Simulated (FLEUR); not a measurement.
# Collinear magnetic orders of MnS (Rambergite) with FLEUR

Wanted: the moments of MnS (Rambergite) and the energy of each order that was tried.

Program: FLEUR MaX-R8.1. Level of theory: PBEsol; all-electron FLAPW, Dirac cores, scalar-relativistic bands. Results are calculated unless marked as measured.

The database entry behind the starting cell differs from later determinations by our own check (about 0.3 % short against later determinations), so it need not match the best structure at ambient conditions.

## Step 1: Starting point

Symmetry: P6_3mc, No. 186, hexagonal system. Conventional cell: a = 3.976 Å, b = 3.976 Å, c = 6.432 Å, α = 90.00°, β = 90.00°, γ = 120.00°. Mn has 4 S at 2.41 to 2.48 Å nearest. Nearest to S lie 4 Mn at 2.41 to 2.48 Å. Farther neighbours and most contacts between anions are not listed.

Structure file:

```cif
data_structure
_symmetry_space_group_name_H-M 'P6_3mc'
_symmetry_Int_Tables_number 186
_cell_length_a 3.9760
_cell_length_b 3.9760
_cell_length_c 6.4320
_cell_angle_alpha 90.000
_cell_angle_beta 90.000
_cell_angle_gamma 120.000
_cell_volume 88.06
loop_
_atom_site_label
_atom_site_type_symbol
_atom_site_symmetry_multiplicity
_atom_site_Wyckoff_symbol
_atom_site_fract_x
_atom_site_fract_y
_atom_site_fract_z
_atom_site_occupancy
Mn1 Mn 2 b 0.33333 0.66667 0.00000 1
S1 S 2 b 0.33333 0.66667 0.38500 1
```

## Step 2: Start 1: ferro ++

The parallel start is the test of whether parallel moments hold.

inpgen writes inp.xml from crystal.txt; cutoffs, mixing, functional, smearing and local orbitals are then set in the file. The k list default-1 (kpts.xml, not shown) is a Γ-centred 6×6×6 mesh; where the ranks do not divide the number of points, some are split in two of half the weight.

File inp.xml:

```
<?xml version="1.0" encoding="UTF-8" standalone="no"?>
<fleurInput fleurInputVersion="0.39">
   <comment>
      MnS
   </comment>
   <calculationSetup>
      <cutoffs Kmax="4.29" Gmax="12.9" GmaxXC="12.9" numbands="0"/>
      <scfLoop itmax="130" minDistance="0.00002" maxIterBroyd="15" imix="Anderson" alpha="0.05" precondParam="0.0" spinf="2.0" sdNocoIR="T"/>
      <coreElectrons ctail="T" frcor="F" kcrel="0" coretail_lmax="0"/>
      <xcFunctional name="PBEs" relativisticCorrections="F"/>
      <magnetism jspins="2"/>
      <soc l_soc="F" theta="0.0" phi="0.0" spav="F"/>
      <expertModes spex="0" secvar="F"/>
      <geometryOptimization l_f="F" forcealpha="1.0" forcemix="BFGS" epsdisp="0.00001" epsforce="0.00001"/>
      <ldaU l_linMix="F" mixParam="0.05" spinf="1.0"/>
   </calculationSetup>
   <cell>
      <bzIntegration valenceElectrons="42.0" mode="hist" fermiSmearingEnergy="0.00183747">
         <kPointListSelection listName="default-1"/>
         <xi:include xmlns:xi="http://www.w3.org/2001/XInclude" href="kpts.xml"> </xi:include>
      </bzIntegration>
      <xi:include xmlns:xi="http://www.w3.org/2001/XInclude" href="sym.xml"> </xi:include>
      <bulkLattice scale="1.0">
         <bravaisMatrix>
            <row-1>    7.5135510713529081     0.0000000000188973     0.0000000000000000</row-1>
            <row-2>   -3.7567755356859025     6.5069261004216132     0.0000000000000000</row-2>
            <row-3>    0.0000000000000000     0.0000000000000000    12.1547184334272007</row-3>
         </bravaisMatrix>
      </bulkLattice>
   </cell>
   <atomSpecies>
      <species name="Manganese 4.500" element="Mn" atomicNumber="25">
         <mtSphere radius="2.69" gridPoints="889" logIncrement="0.014"/>
         <atomicCutoffs lmax="10" lnonsphr="8"/>
         <electronConfig flipSpins="F">
            <coreConfig>(1s1/2) (2s1/2) (2p1/2) (2p3/2)</coreConfig>
            <valenceConfig>(3s1/2) (3p1/2) (3p3/2) (4s1/2) (3d3/2) (3d5/2)</valenceConfig>
            <stateOccupation state="(3d3/2)" spinUp="1.75" spinDown="0.25"/>
            <stateOccupation state="(3d5/2)" spinUp="3.0" spinDown="0.0"/>
         </electronConfig>
         <energyParameters s="4" p="4" d="3" f="4"/>
         <lo type="SCLO" l="0" n="3" eDeriv="0"/>
         <lo type="SCLO" l="1" n="3" eDeriv="0"/>
      </species>
      <species name="Sulfur (S)" element="S" atomicNumber="16">
         <mtSphere radius="1.75" gridPoints="579" logIncrement="0.02"/>
         <atomicCutoffs lmax="6" lnonsphr="4"/>
         <electronConfig flipSpins="F">
            <coreConfig>(1s1/2) (2s1/2) (2p1/2) (2p3/2)</coreConfig>
            <valenceConfig>(3s1/2) (3p1/2) (3p3/2)</valenceConfig>
            <stateOccupation state="(3p1/2)" spinUp="0.666667" spinDown="0.666667"/>
            <stateOccupation state="(3p3/2)" spinUp="1.333333" spinDown="1.333333"/>
         </electronConfig>
         <energyParameters s="3" p="3" d="3" f="4"/>
      </species>
   </atomSpecies>
   <atomGroups>
      <atomGroup species="Manganese 4.500">
         <relPos label="                   1">1.000/3.000 -1.000/3.000 .0000000000</relPos>
         <relPos label="                   2">-1.000/3.000 1.000/3.000 1.000/2.000</relPos>
         <force calculate="T" relaxXYZ="TTT"/>
      </atomGroup>
      <atomGroup species="Sulfur (S)">
         <relPos label="                   3">1.000/3.000 -1.000/3.000 .3850000000</relPos>
         <relPos label="                   4">-1.000/3.000 1.000/3.000 -.1150000000</relPos>
         <force calculate="T" relaxXYZ="TTT"/>
      </atomGroup>
   </atomGroups>
   <output dos="F" band="F" slice="F">
      <bandDOS minEnergy="-.5*Htr" maxEnergy="0.5*Htr" sigma="0.015" storeEVData="T"/>
      <plotting iplot="0" polar="F">
         <plot TwoD="T" vec1="  1.0  0.0  0.0" vec2="  0.0  1.0  0.0" vec3="  0.0  0.0  1.0" zero="  0.0  0.0  0.0" file="plot"/>
      </plotting>
      <moessbauerParams electricFieldGradient="F" isomerShift="F" coreHyperfine="F" valenceHyperfine="F"/>
   </output>
</fleurInput>
```

File crystal.txt:

```
MnS
&input film=F cartesian=F /
3.97599999997  0.00000000001  0.00000000000
-1.98799999999  3.44331700542  0.00000000000
0.00000000000  0.00000000000  6.43200000000
1.8897261246
1.0 1.0 1.0

4
25 0.33333333333  0.66666666667  0.00000000000 : 4.500
25 0.66666666667  0.33333333333  0.50000000000 : 4.500
16 0.33333333333  0.66666666667  0.38500000000
16 0.66666666667  0.33333333333  0.88500000000

&kpt div1=6 div2=6 div3=6 gamma=T /
```

Started as:

```bash
> OMP_NUM_THREADS=1 inpgen -f crystal.txt > inpgen.log  # inp.xml is then edited as shown
> OMP_NUM_THREADS=1 mpirun -n 4 fleur_MPI > fleur.log
```

Log:

```text
Welcome to FLEUR        (www.flapw.de)
      MaX-Release 8.1          (www.max-centre.eu)

 ========== k-point set info ==========
 Selected k-point list: default-1
 k-point list type: mesh
 6 x 6 x 6
 Number of k points: 28

 ------------Calculation Setup---------------------------
 Number of MPI-tasks      :            4
 Number of PE/node        :            4
 Number of OMP-threads    :            1
 k-points in parallel     :            4
 pe's per k-point         :            1
 No of k-point loops      :            7
 Eigenvalue solver        :       lapack
 Number of basis functions:          832
 Approximate size of matrices (H+S) per k-point:         0.021 GB
 --------------------------------------------------------
 Iteration:     1   Distance:       8.73547893 me/bohr^3
 Iteration:     2   Distance:       8.01418945 me/bohr^3
 Iteration:     3   Distance:       4.64791298 me/bohr^3
 Iteration:     4   Distance:       3.64947727 me/bohr^3
 Iteration:     5   Distance:       1.97592746 me/bohr^3
 Iteration:     6   Distance:       0.45947616 me/bohr^3
 Iteration:     7   Distance:       0.36352795 me/bohr^3
 Iteration:     8   Distance:       0.09077418 me/bohr^3
 Iteration:     9   Distance:       0.06280435 me/bohr^3
 Iteration:    10   Distance:       0.01219088 me/bohr^3
 Iteration:    11   Distance:       0.00976463 me/bohr^3
 Iteration:    12   Distance:       0.00368221 me/bohr^3
 Iteration:    13   Distance:       0.00410718 me/bohr^3
 Iteration:    14   Distance:       0.00073667 me/bohr^3
 Iteration:    15   Distance:       0.00032460 me/bohr^3
 Iteration:    16   Distance:       0.00028397 me/bohr^3
 Iteration:    17   Distance:       0.00013569 me/bohr^3
 Iteration:    18   Distance:       0.00008736 me/bohr^3
 Iteration:    19   Distance:       0.00001551 me/bohr^3

 ********************************************************************
 Run finished successfully
 Stop message:
   all done
 ********************************************************************

--- out.xml (last complete iteration) ---
<iteration numberForCurrentRun="   19" overallNumber="   19">
         <energyParameters units="Htr">
            <atomicEP atomType="1" spin="1" branch="4s" branchLowest="-2.82" branchHighest="1.01" value="0.0541964691"/>
            <atomicEP atomType="1" spin="1" branch="4p" branchLowest="-1.67" branchHighest="1.47" value="0.1929136429"/>
            <atomicEP atomType="1" spin="1" branch="3d" branchLowest="-9.99" branchHighest="0.14" value="0.0647894621"/>
            <atomicEP atomType="1" spin="1" branch="4f" branchLowest="-9.99" branchHighest="2.49" value="0.5094848739"/>
            <loAtomicEP atomType="1" spin="1" branch="3s" branchLowest="-26.92" branchHighest="-2.82" value="-2.8194833913"/>
            <loAtomicEP atomType="1" spin="1" branch="3p" branchLowest="-22.74" branchHighest="-1.67" value="-1.6758414642"/>
            <atomicEP atomType="2" spin="1" branch="3s" branchLowest="-7.36" branchHighest="1.28" value="-0.4599559606"/>
            <atomicEP atomType="2" spin="1" branch="3p" branchLowest="-5.34" branchHighest="1.87" value="-0.2249528476"/>
            <atomicEP atomType="2" spin="1" branch="3d" branchLowest="-9.99" branchHighest="2.37" value="-0.0157190393"/>
            <atomicEP atomType="2" spin="1" branch="4f" branchLowest="-9.99" branchHighest="5.72" value="0.1491651548"/>
            <atomicEP atomType="1" spin="2" branch="4s" branchLowest="-2.65" branchHighest="1.13" value="0.1064693752"/>
            <atomicEP atomType="1" spin="2" branch="4p" branchLowest="-1.50" branchHighest="1.60" value="0.2349428332"/>
            <atomicEP atomType="1" spin="2" branch="3d" branchLowest="-9.99" branchHighest="0.30" value="0.2052697396"/>
            <atomicEP atomType="1" spin="2" branch="4f" branchLowest="-9.99" branchHighest="2.61" value="0.5428404309"/>
            <loAtomicEP atomType="1" spin="2" branch="3s" branchLowest="-26.85" branchHighest="-2.65" value="-2.6497792473"/>
            <loAtomicEP atomType="1" spin="2" branch="3p" branchLowest="-22.69" branchHighest="-1.50" value="-1.5089304156"/>
            <atomicEP atomType="2" spin="2" branch="3s" branchLowest="-7.36" branchHighest="1.29" value="-0.4531901895"/>
            <atomicEP atomType="2" spin="2" branch="3p" branchLowest="-5.34" branchHighest="1.88" value="-0.2183828321"/>
            <atomicEP atomType="2" spin="2" branch="3d" branchLowest="-9.99" branchHighest="2.37" value="-0.0092557649"/>
            <atomicEP atomType="2" spin="2" branch="4f" branchLowest="-9.99" branchHighest="5.73" value="0.1556186492"/>
         </energyParameters>
         <bandgap value="0.0340421724" units="eV"/>
         <sumValenceSingleParticleEnergies value="-29.9685451625" units="Htr"/>
         <FermiEnergy value="0.1846613198" units="Htr"/>
         <valenceDensity>
            <mtCharges spin="1">
               <mtCharge atomType="1" total="9.3822499" s="1.2549603" p="3.3064158" d="4.7774548" f="0.0309772"/>
               <mtCharge atomType="2" total="1.5596762" s="0.5509328" p="0.9889659" d="0.0183859" f="0.0011825"/>
            </mtCharges>
            <mtCharges spin="2">
               <mtCharge atomType="1" total="4.8640821" s="1.1827988" p="3.1982784" d="0.4429525" f="0.0282141"/>
               <mtCharge atomType="2" total="1.4670374" s="0.5410746" p="0.9229761" d="0.0028249" f="0.0001067"/>
            </mtCharges>
            <spinDependentCharge spin="1" total="25.9434291" interstitial="4.0595769" mtSpheres="21.8838522"/>
            <spinDependentCharge spin="2" total="16.0565709" interstitial="3.3943319" mtSpheres="12.6622390"/>
            <totalCharge value="42.0000000001"/>
         </valenceDensity>
         <coreStates atomType="     1" atomicNumber=" 25" spin="1" kinEnergy="    525.9661779012" eigValSum="   -330.7218086434" lostElectrons=" 0.000000">
            <state n="1" l="0" j="0.5" energy="-235.5683027775" weight="1.0000000000"/>
            <state n="2" l="0" j="0.5" energy="-26.9174192616" weight="1.0000000000"/>
            <state n="2" l="1" j="0.5" energy="-23.0000373838" weight="1.0000000000"/>
            <state n="2" l="1" j="1.5" energy="-22.6180246103" weight="2.0000000000"/>
         </coreStates>
         <coreStates atomType="     1" atomicNumber=" 25" spin="2" kinEnergy="    526.7156518513" eigValSum="   -330.4856836151" lostElectrons=" 0.000000">
            <state n="1" l="0" j="0.5" energy="-235.5681732285" weight="1.0000000000"/>
            <state n="2" l="0" j="0.5" energy="-26.8457732908" weight="1.0000000000"/>
            <state n="2" l="1" j="0.5" energy="-22.9462292535" weight="1.0000000000"/>
            <state n="2" l="1" j="1.5" energy="-22.5627539212" weight="2.0000000000"/>
         </coreStates>
         <coreStates atomType="     2" atomicNumber=" 16" spin="1" kinEnergy="    193.4179410885" eigValSum="   -111.2542162888" lostElectrons=" 0.000695">
            <state n="1" l="0" j="0.5" energy="-87.8518383434" weight="1.0000000000"/>
            <state n="2" l="0" j="0.5" energy="-7.3647842820" weight="1.0000000000"/>
            <state n="2" l="1" j="0.5" energy="-5.3767121400" weight="1.0000000000"/>
            <state n="2" l="1" j="1.5" energy="-5.3304407617" weight="2.0000000000"/>
         </coreStates>
         <coreStates atomType="     2" atomicNumber=" 16" spin="2" kinEnergy="    193.4208377721" eigValSum="   -111.2482438360" lostElectrons=" 0.000692">
            <state n="1" l="0" j="0.5" energy="-87.8509062085" weight="1.0000000000"/>
            <state n="2" l="0" j="0.5" energy="-7.3637346364" weight="1.0000000000"/>
            <state n="2" l="1" j="0.5" energy="-5.3753818618" weight="1.0000000000"/>
            <state n="2" l="1" j="1.5" energy="-5.3291105646" weight="2.0000000000"/>
         </coreStates>
         <allElectronCharges>
            <spinDependentCharge spin="1" total="45.9434291" interstitial="4.0609255" mtSpheres="41.8825036"/>
            <spinDependentCharge spin="2" total="36.0565709" interstitial="3.3956748" mtSpheres="32.6608960"/>
            <totalCharge value="81.9999999849"/>
         </allElectronCharges>
         <magneticMomentsInMTSpheres units="muBohr">
            <globalMagMoment atomType="1" vec="0.00000   0.00000   4.51817"/>
            <localMagMoment atomType="1" vec="0.00000   0.00000   4.51817"/>
            <globalMagMoment atomType="2" vec="0.00000   0.00000   0.09264"/>
            <localMagMoment atomType="2" vec="0.00000   0.00000   0.09264"/>
         </magneticMomentsInMTSpheres>
         <moessbauerParams unitsHFF="kG" unitsIS="e/bohr^3" unitsEFG="Htr/bohr^2">
         </moessbauerParams>
         <totalEnergy value="    -3112.2862743256" units="Htr">
            <sumOfEigenvalues value="    -1797.3884499291">
               <coreElectrons value="-1767.4199047666"/>
               <valenceElectrons value="-29.9685451625"/>
            </sumOfEigenvalues>
            <densityCoulombPotentialIntegral value="-4742.3779328484"/>
            <densityEffectivePotentialIntegral value="-4941.8168696415"/>
            <chargeDenXCDenIntegral value="-152.4584819812"/>
            <FockExchangeEnergyValence value="0.0000000000"/>
            <FockExchangeEnergyCore value="0.0000000000"/>
            <atomTypeDependentContributions atomType="1">
               <electronNucleiInteractionDifferentMTs value="2764.1255469421"/>
               <MadelungTerm value="-11.7190140920"/>
            </atomTypeDependentContributions>
            <atomTypeDependentContributions atomType="2">
               <electronNucleiInteractionDifferentMTs value="931.8169075543"/>
               <MadelungTerm value="-25.4057770442"/>
            </atomTypeDependentContributions>
            <tkbTimesEntropy value="0.0003858004"/>
            <freeEnergy value="-3112.2866601260"/>
            <extrapolationTo0K value="-3112.2864672258"/>
         </totalEnergy>
         <densityConvergence units="me/bohr^3">
            <chargeDensity spin="1" distance="0.0000103447"/>
            <chargeDensity spin="2" distance="0.0000111412"/>
            <overallChargeDensity distance="0.0000155088"/>
            <spinDensity distance="0.0000148915"/>
         </densityConvergence>
      </iteration>
```

Wall time 84 s (4 MPI ranks of Intel Xeon 6975P-C (Granite Rapids), shared host); peak memory 0.42 GiB.

Spin moment in the muffin-tin sphere by atom:

```
atom  spin moment in the muffin-tin sphere (μB)
 Mn1                                       4.52
 Mn2                                       4.52
  S3                                       0.09
  S4                                       0.09
```

This step gave:

| Quantity | Value |
| --- | --- |
| free energy | -84689.6344 eV |
| program's band gap on this mesh (in a metal only a level spacing) | 0.03404 eV |
| magnetization | 9.887 μB |
| final state | ferromagnetic |

After 19 cycles the largest moment stands at 4.52 μB.

(Continued in part 2 of 3.)

[Logs and program files are shortened in this print: banners, set-up blocks, solver, clock and traceback lines can be left out without a mark of their own.]

[Logs are printed without paths, hosts, clocks, repeated set-up lines and the standing remarks that a program may print on its own settings, such as how far it seeks lower states.]

[Hosts, paths, dates, database ids (printed as entryN), source tags and the programs' standing remarks are cut or masked in the printed files.]

[Where a cell is said to come from a database of computed structures, the database is the Materials Project.]
